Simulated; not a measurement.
# Simulated STM of Rh(100)-c(2x2)-Sb, hollow site

What would an STM show on Rh(100)-c(2x2)-Sb, hollow site at several biases?

Calculated with an electronic-structure code; plane-wave DFT, PBE-D3(BJ), built-in PAW, in the first sound run; inputs show where later runs differ.

Most raw output is cut from this account.

## Step 1: The structure

The cell holds 9 atoms: 8 Rh and 1 Sb. Cell: a = 3.800 Å, b = 3.800 Å, c = 24.845 Å, α = 90.0°, β = 90.0°, γ = 90.0°. Vacuum lies along c.

## Step 2: Relaxation

The structure is relaxed first, because levels and dipoles at a surface follow the positions of the outer atoms.

Input file input.yaml:

```yaml
crystal:
  lattice:
    - [3.8, 0.0, 0.0]
    - [0.0, 3.8, 0.0]
    - [0.0, 0.0, 24.8452142084]
  atoms:
    - { symbol: Rh, position: [0.0, 0.5, 0.3421182015] }
    - { symbol: Rh, position: [0.5, 0.0, 0.3421182015] }
    - { symbol: Rh, position: [0.0, 0.0, 0.4185916818] }
    - { symbol: Rh, position: [0.5, 0.5, 0.4185916818] }
    - { symbol: Rh, position: [0.0, 0.5, 0.4950651621] }
    - { symbol: Rh, position: [0.5, 0.0, 0.4950651621] }
    - { symbol: Rh, position: [0.0, 0.0, 0.5715386424] }
    - { symbol: Rh, position: [0.5, 0.5, 0.5715386424] }
    - { symbol: Sb, position: [0.5, 0.0, 0.6578817985] }
kpoints:
  mp_grid: { grid: [7, 7, 1] }
hamiltonian:
  xc: pbe
  dispersion: d3bj
scf:
  occupations: { method: fermi_dirac, width: 0.1 }
  convergence: { dr2_threshold: 1.0e-08 }
efield:
  axis: 3
  dipole_correction: true
  ramp_position: 0.97
  ramp_width: 0.06
relax:
  f_tol: 0.015
  max_steps: 90
  constraints: [{ sites: [0, 1, 2, 3] }]
output:
  write_potential: true
  write_density: true
  volumetric_format: npy
```

On the command line:

```bash
> dft run input.yaml --threads 4 --pin off --max-ram 6144MiB --backend cpu --events-out ev --progress --plain --runs-dir out
```

Wall time 28 s (4 threads of Intel Xeon Platinum 8488C (Sapphire Rapids), shared host); peak memory 1.1 GiB; 1.8 min of CPU time.

Relaxation path:

```
step  energy less that of the first step (eV)  largest force component (eV/Å)
   1                                   0.0000                          2.3600
   2                                  -0.3803                          0.6627
   3                                  -0.4095                          0.4302
   4                                  -0.4213                          0.0223
   5                                  -0.4214                          0.0010
```

Forces are held to the 8 operations that the run works with; a distortion that breaks them can't arise in this run.

The atoms that moved most (Å):

```
atom     dx     dy      dz  length
 Sb9  0.000  0.000  -0.308   0.308
 Rh6  0.000  0.000  -0.033   0.033
 Rh5  0.000  0.000   0.028   0.028
 Rh8  0.000  0.000  -0.005   0.005
 Rh7  0.000  0.000  -0.005   0.005
```

This step gave:

* energy at zero smearing: -57709.9442 eV
* work function, upper face: 4.453 eV
* work function, lower face: 5.056 eV
* dipole along the normal: 0.04811 e·Å
* step between the vacuum levels: -0.6029 eV

The relaxation took 5 steps and lowered the energy by 0.42 eV; the largest force on the free atoms ends at 9.9e-4 eV/Å.

The work function of the upper face is 4.45 eV.

## Step 3: Images and spectra

This step: plane-wave DFT, PBE-D3(BJ), built-in PAW; Tersoff-Hamann images.

In the Tersoff-Hamann model the current follows the density of the states between the Fermi level and the bias, at the tip's place. That density is a faint tail, so the mesh is dense, empty bands are added and converged tightly, and narrow windows give the spectrum.

Input file input.yaml:

```yaml
crystal:
  lattice:
    - [3.8, 0.0, 0.0]
    - [0.0, 3.8, 0.0]
    - [0.0, 0.0, 24.8452142084]
  atoms:
    - { symbol: Rh, position: [0.0, 0.5, 0.3421182015] }
    - { symbol: Rh, position: [0.5, 0.0, 0.3421182015] }
    - { symbol: Rh, position: [0.0, 0.0, 0.4185916818] }
    - { symbol: Rh, position: [0.5, 0.5, 0.4185916818] }
    - { symbol: Rh, position: [0.0, 0.5, 0.4961884385] }
    - { symbol: Rh, position: [0.5, 0.0, 0.4937399463] }
    - { symbol: Rh, position: [0.0, 0.0, 0.5713246852] }
    - { symbol: Rh, position: [0.5, 0.5, 0.5713246852] }
    - { symbol: Sb, position: [0.5, 0.0, 0.6454737428] }
kpoints:
  mp_grid: { grid: [16, 16, 1] }
hamiltonian:
  xc: pbe
  dispersion: d3bj
scf:
  occupations: { method: fermi_dirac, width: 0.05 }
  convergence: { dr2_threshold: 1.0e-09 }
  n_extra_bands: 20
efield:
  axis: 3
  dipole_correction: true
  ramp_position: 0.97
  ramp_width: 0.06
output:
  band_densities:
    - { e_range: [-0.3, 0] }
    - { e_range: [-1.0, 0] }
    - { e_range: [-2.0, 0] }
    - { e_range: [0, 0.3] }
    - { e_range: [0, 1.0] }
    - { e_range: [0, 2.0] }
    - { e_range: [-2.0, -1.8] }
    - { e_range: [-1.8, -1.6] }
    - { e_range: [-1.6, -1.4] }
    - { e_range: [-1.4, -1.2] }
    - { e_range: [-1.2, -1.0] }
    - { e_range: [-1.0, -0.8] }
    - { e_range: [-0.8, -0.6] }
    - { e_range: [-0.6, -0.4] }
    - { e_range: [-0.4, -0.2] }
    - { e_range: [-0.2, 0.0] }
    - { e_range: [0.0, 0.2] }
    - { e_range: [0.2, 0.4] }
    - { e_range: [0.4, 0.6] }
    - { e_range: [0.6, 0.8] }
    - { e_range: [0.8, 1.0] }
    - { e_range: [1.0, 1.2] }
    - { e_range: [1.2, 1.4] }
    - { e_range: [1.4, 1.6] }
    - { e_range: [1.6, 1.8] }
    - { e_range: [1.8, 2.0] }
  band_residual_tolerance: 0.0001
  dos: { projected: true, e_range: [-5, 4] }
  write_potential: true
  write_density: true
  volumetric_format: npy
```

Wall time 46 s (4 threads); peak memory 2 GiB; 3 min of CPU time.

This step gave:

| Item | Value |
| --- | --- |
| energy at zero smearing | -57709.9432 eV |
| work function, upper face | 4.436 eV |
| work function, lower face | 5.031 eV |
| dipole along the normal | 0.04754 e·Å |
| decay constant at -0.3 V | 1.159 Å⁻¹ |
| decay constant at -1 V | 1.189 Å⁻¹ |
| decay constant at -2 V | 1.224 Å⁻¹ |
| decay constant at +0.3 V | 1.118 Å⁻¹ |
| decay constant at +1 V | 1.071 Å⁻¹ |
| decay constant at +2 V | 0.9693 Å⁻¹ |
| step between the vacuum levels | -0.5958 eV |

Tip height over the top atom over a1 and a2. Constant current at the density 7.919e-05 e/Å^3, sample bias +0.3 V.

Values in Å, 12 rows by 16 columns, each cell a mean:
```
2.92 2.95 3.00 3.07 3.13 3.18 3.21 3.24 3.24 3.23 3.20 3.16 3.10 3.04 2.98 2.93
2.88 2.91 2.96 3.03 3.09 3.14 3.18 3.20 3.20 3.19 3.16 3.12 3.07 3.00 2.94 2.89
2.81 2.84 2.89 2.96 3.03 3.08 3.12 3.14 3.14 3.13 3.10 3.06 3.00 2.93 2.87 2.82
2.72 2.75 2.81 2.88 2.94 3.00 3.04 3.06 3.06 3.05 3.02 2.98 2.92 2.85 2.78 2.74
2.63 2.66 2.72 2.79 2.85 2.91 2.95 2.97 2.98 2.97 2.93 2.89 2.83 2.76 2.69 2.64
2.58 2.61 2.67 2.74 2.80 2.86 2.90 2.93 2.93 2.92 2.89 2.84 2.78 2.71 2.64 2.59
2.60 2.63 2.68 2.75 2.82 2.87 2.92 2.94 2.95 2.93 2.90 2.86 2.80 2.72 2.66 2.61
2.67 2.70 2.75 2.83 2.89 2.94 2.99 3.01 3.01 3.00 2.97 2.92 2.87 2.79 2.73 2.68
2.76 2.79 2.85 2.92 2.98 3.03 3.07 3.10 3.10 3.09 3.06 3.02 2.96 2.89 2.82 2.78
2.84 2.87 2.93 3.00 3.06 3.11 3.15 3.17 3.17 3.16 3.13 3.09 3.03 2.96 2.90 2.86
2.90 2.93 2.98 3.05 3.11 3.16 3.20 3.22 3.22 3.21 3.18 3.14 3.09 3.02 2.96 2.91
2.93 2.95 3.01 3.07 3.13 3.18 3.22 3.24 3.25 3.24 3.21 3.16 3.11 3.04 2.98 2.94
```
Columns: a1 from 0 to 0.963; rows upwards: a2 from 0 to 0.963.

Tip height over the top atom over a1 and a2. Constant current at the density 1.794e-06 e/Å^3, sample bias -1 V.

Ten even steps from '0' (4.87 Å) to '9' (5.10 Å):
```
455566778899999999887766555
445556778899999999887765554
444556677889999998877665544
444455677888999988877655444
334445667788888888776654443
333344566777888877766544333
222334456667777776665443322
222233445566677666554433222
111223344556666665544332211
001122334455555555443322110
000112233445555554433221100
000011233444555544433211000
000011223344455444332211000
000011223344455444332211000
000011233444555544433211000
000112233445555554433221100
001122334455555555443322110
111223344556666665544332211
222233445566677666554433222
222334456667777776665443322
333344566777888877766544333
334445667788888888776654443
444455677888999988877655444
444556677889999998877665544
445556778899999999887765554
455566778899999999887766555
555566778899999999887766555
```
Columns: a1 from 0 to 0.963; rows upwards: a2 from 0 to 0.963.

Tip height over the top atom over a1 and a2. Constant current at the density 4.363e-04 e/Å^3, sample bias -2 V.

Ten even steps from '0' (2.38 Å) to '9' (3.29 Å):
```
555667788999999999988776655
555667788999999999988776655
555667788899999999888776655
445566778889999998887766554
444556778888999988887765544
344456677788888888777665444
333455667778888887776655433
223345566677777777666554332
222334556666777766665543322
111233445566666666554433211
001123344555666655544332110
000122334455555555443322100
000112334445555554443321100
000112334445555554443321100
000122334455555555443322100
001123344555666655544332110
111233445566666666554433211
222334556666777766665543322
223345566677777777666554332
333455667778888887776655433
344456677788888888777665444
444556778888999988887765544
445566778889999998887766554
555667788899999999888776655
555667788999999999988776655
555667788999999999988776655
555667888999999999988876655
```
Columns: a1 from 0 to 0.963; rows upwards: a2 from 0 to 0.963.

Tip height over the top atom over a1 and a2. Constant current at the density 3.271e-06 e/Å^3, sample bias -2 V.

Ten even steps from '_' (4.87 Å) to '@' (5.11 Å):
```
====++++****####%%%%@@@@@@@@@@@@@@@@%%%%####****++++==
======++++**####%%%%@@@@@@@@@@@@@@@@%%%%####**++++====
======++++****####%%%%@@@@@@@@@@@@%%%%####****++++====
========++++****##%%%%%%@@@@@@@@%%%%%%##****++++======
------====++++**####%%%%%%%%%%%%%%%%####**++++====----
--------====++****######%%%%%%%%######****++====------
::::::----====++******############******++====----::::
..::::::----====++++****************++++====----::::::
......::::----====++++************++++====----::::....
____....::::----====++++++++++++++++====----::::....__
______....::::----====++++++++++++====----::::....____
________....::------======++++======------::....______
________....::::----================----::::....______
________....::::----================----::::....______
________....::------======++++======------::....______
______....::::----====++++++++++++====----::::....____
____....::::----====++++++++++++++++====----::::....__
......::::----====++++************++++====----::::....
..::::::----====++++****************++++====----::::::
::::::----====++******############******++====----::::
--------====++****######%%%%%%%%######****++====------
------====++++**####%%%%%%%%%%%%%%%%####**++++====----
========++++****##%%%%%%@@@@@@@@%%%%%%##****++++======
======++++****####%%%%@@@@@@@@@@@@%%%%####****++++====
======++++**####%%%%@@@@@@@@@@@@@@@@%%%%####**++++====
====++++****####%%%%@@@@@@@@@@@@@@@@%%%%####****++++==
====++++****####%%%%@@@@@@@@@@@@@@@@%%%%####****++++==
```
Columns: a1 from 0 to 0.963; rows upwards: a2 from 0 to 0.963.

Density over a1 and a2. Constant height 5 Å over the top atom, sample bias -0.3 V.

Ten even steps from '_' (4.09 × 1e-7 e/Å³) to '@' (7.10 × 1e-7 e/Å³):
```
----====++++**####%%@@@@@@@@@@@@@@@@%%####**++++====--
----======++****##%%%%@@@@@@@@@@@@%%%%##****++======--
------====++++**####%%%%@@@@@@@@%%%%####**++++====----
--------====++****####%%%%%%%%%%%%####****++====------
::::------==++++****####%%%%%%%%####****++++==------::
::::::::----==++++****############****++++==----::::::
....::::::----==++++****************++++==----::::::..
........::::----====++++++****++++++====----::::......
__........::::----====++++++++++++====----::::........
______......::::----================----::::......____
________....::::::----============----::::::....______
__________....::::------========------::::....________
__________....::::::----------------::::::....________
__________....::::::----------------::::::....________
__________....::::------========------::::....________
________....::::::----============----::::::....______
______......::::----================----::::......____
__........::::----====++++++++++++====----::::........
........::::----====++++++****++++++====----::::......
....::::::----==++++****************++++==----::::::..
::::::::----==++++****############****++++==----::::::
::::------==++++****####%%%%%%%%####****++++==------::
--------====++****####%%%%%%%%%%%%####****++====------
------====++++**####%%%%@@@@@@@@%%%%####**++++====----
----======++****##%%%%@@@@@@@@@@@@%%%%##****++======--
----====++++**####%%@@@@@@@@@@@@@@@@%%####**++++====--
--======++++**####%%@@@@@@@@@@@@@@@@%%####**++++======
```
Columns: a1 from 0 to 0.963; rows upwards: a2 from 0 to 0.963.

The local density of states 4 A over the top atom by energy, zero at the Fermi level; values in e/(Å³ eV):

```
energy (eV)  mean over the cell  over Sb (atom 9)  over Rh (atom 7)
      -1.90              3.8e-6            7.8e-6            3.3e-6
      -1.70              9.6e-6            1.9e-5            7.8e-6
      -1.50              1.3e-5            2.3e-5            1.1e-5
      -1.30              2.5e-5            4.4e-5            2.1e-5
      -1.10              4.2e-5            6.2e-5            4.0e-5
      -0.90              3.3e-5            5.5e-5            3.0e-5
      -0.70              1.5e-5            2.2e-5            1.4e-5
      -0.50              1.2e-5            2.0e-5            1.1e-5
      -0.30              2.4e-5            3.8e-5            2.2e-5
      -0.10              1.5e-5            2.2e-5            1.4e-5
       0.10              2.8e-5            4.0e-5            2.7e-5
       0.30              2.9e-5            4.1e-5            2.7e-5
       0.50              2.3e-5            3.1e-5            2.2e-5
       0.70              3.6e-5            4.3e-5            3.5e-5
       0.90              4.3e-5            5.6e-5            4.1e-5
       1.10              7.4e-5            8.1e-5            7.4e-5
       1.30              5.7e-5            6.2e-5            5.8e-5
       1.50              9.5e-5            1.3e-4            9.2e-5
       1.70              1.2e-4            1.3e-4            1.2e-4
       1.90              9.5e-5            9.8e-5            9.7e-5
```

States from -2 to 0 eV. Table of planar mean of the window's density by height over the top atom:

```
height over the top atom (Å)  planar mean of the window's density (e/Å³)
                        1.50                                      0.0140
                        1.75                                     0.00823
                        2.00                                     0.00468
                        2.25                                     0.00261
                        2.50                                     0.00144
                        2.75                                      7.9e-4
                        3.00                                      4.4e-4
                        3.25                                      2.4e-4
                        3.50                                      1.3e-4
                        3.75                                      7.1e-5
                        4.00                                      3.8e-5
                        4.25                                      2.1e-5
                        4.50                                      1.1e-5
                        4.75                                      6.1e-6
                        5.00                                      3.3e-6
                        5.25                                      1.8e-6
                        5.50                                      9.5e-7
                        5.75                                      5.1e-7
                        6.00                                      2.8e-7
                        6.25                                      1.5e-7
                        6.50                                      8.1e-8
                        6.75                                      4.4e-8
                        7.00                                      2.4e-8
```

Projected DOS per atom over height of the atomic layer and energy from the Fermi level. Layers: Rh2 Rh2 Rh2 Rh2 Sb from below.

Ten even steps from '0' (0.13 states/eV) to '9' (2.75 states/eV), each cell a mean:
```
00000
00001
00002
00003
00001
00003
00012
21111
67631
54430
95451
74441
64552
84472
63342
54462
67972
44563
34341
45341
46461
25541
```
Columns: height of the atomic layer (Å) from 8.5 to 16.0; rows upwards: energy from the Fermi level (eV) from -4.97 to 3.92.

Band density in the ca plane at fractional y = 0.000, with atoms of Rh and Sb within 0.2 Å of it.

Ten steps, logarithmic in the rise over the least value, from '0' (0.00 Å⁻³) to '9' (0.41 Å⁻³), each cell a mean:
```
01111136798741001368864211000000000000000000
12233223577422221257763211110000000000000000
13467632344224653234432211121000000000000000
24689863111247876421111111122100000000000000
35799974100268988520011122122100000000000000
25799973100258887421111112122100000000000000
23578752232235774322322111221100000000000000
12345422465323442246643211111000000000000000
11222125687531111368864211100000000000000000
01111137899841001368864210000000000000000000
```
Columns run along c (16.0 Å, from fractional 0.29 to 0.93 of the cell), rows up along a (3.8 Å). Atoms in or near the plane, at fractional coordinates: Rh at (0.34, 0.50), Rh at (0.42, 0.00), Rh at (0.49, 0.50), Rh at (0.57, 0.00), Sb at (0.65, 0.50).

Band density in the ca plane at fractional y = 0.000, with atoms of Rh and Sb within 0.2 Å of it.

Ten steps, logarithmic in the rise over the least value, from '0' (0.0 Å⁻³) to '9' (1.3 Å⁻³), each cell a mean:
```
11121136788641111368864211000000000000000000
12333323676422322257753211111000000000000000
23467632344234654234432211221100000000000000
24689863111257876421122111232100000000000000
35899984100368988520011122232100000000000000
35789974101358887420111122232100000000000000
24578752222236775323322211222100000000000000
12345422465323442246643211221000000000000000
11222225687531111368864211110000000000000000
11111136898741001468865311000000000000000000
```
Columns run along c (16.0 Å, from fractional 0.29 to 0.93 of the cell), rows up along a (3.8 Å). Atoms in or near the plane, at fractional coordinates: Rh at (0.34, 0.50), Rh at (0.42, 0.00), Rh at (0.49, 0.50), Rh at (0.57, 0.00), Sb at (0.65, 0.50).

Band density in the ca plane at fractional y = 0.000, with atoms of Rh and Sb within 0.2 Å of it.

Ten steps, logarithmic in the rise over the least value, from '0' (0.0 Å⁻³) to '9' (2.4 Å⁻³), each cell a mean:
```
11222136788642112478875321110000000000000000
12333323676432332357764322211000000000000000
23466643344334654334433222332100000000000000
24689863212357876422222122333210000000000000
25799974201368988520112133233210000000000000
25799974211357887421122122233210000000000000
23578753232246775323332212332100000000000000
12445433465333443346653322221100000000000000
12222225687532212468865321111000000000000000
11221136898742112589986421100000000000000000
```
Columns run along c (16.0 Å, from fractional 0.29 to 0.93 of the cell), rows up along a (3.8 Å). Atoms in or near the plane, at fractional coordinates: Rh at (0.34, 0.50), Rh at (0.42, 0.00), Rh at (0.49, 0.50), Rh at (0.57, 0.00), Sb at (0.65, 0.50).

By hand: a state at energy E under a flat barrier decays with κ = 0.512 √(barrier in eV) Å⁻¹. For the window at +0.3 V the mean barrier is 4.44 − (+0.15) = 4.29 eV, so κ = 1.06 Å⁻¹ for states at the zone centre; the fit gives 1.12 Å⁻¹. It is larger, as for states with momentum along the surface, which decay faster.

Over the biases and setpoints the corrugation runs from 0.084 to 0.91 Å.

(Part 1 of 2 ends here.)

[Logs are printed without paths, hosts, clocks, repeated set-up lines and the standing remarks that a program may print on its own settings, such as how far it seeks lower states.]

[Hosts, paths, dates, database ids (printed as entryN), source tags and the programs' standing remarks are cut or masked in the printed files.]
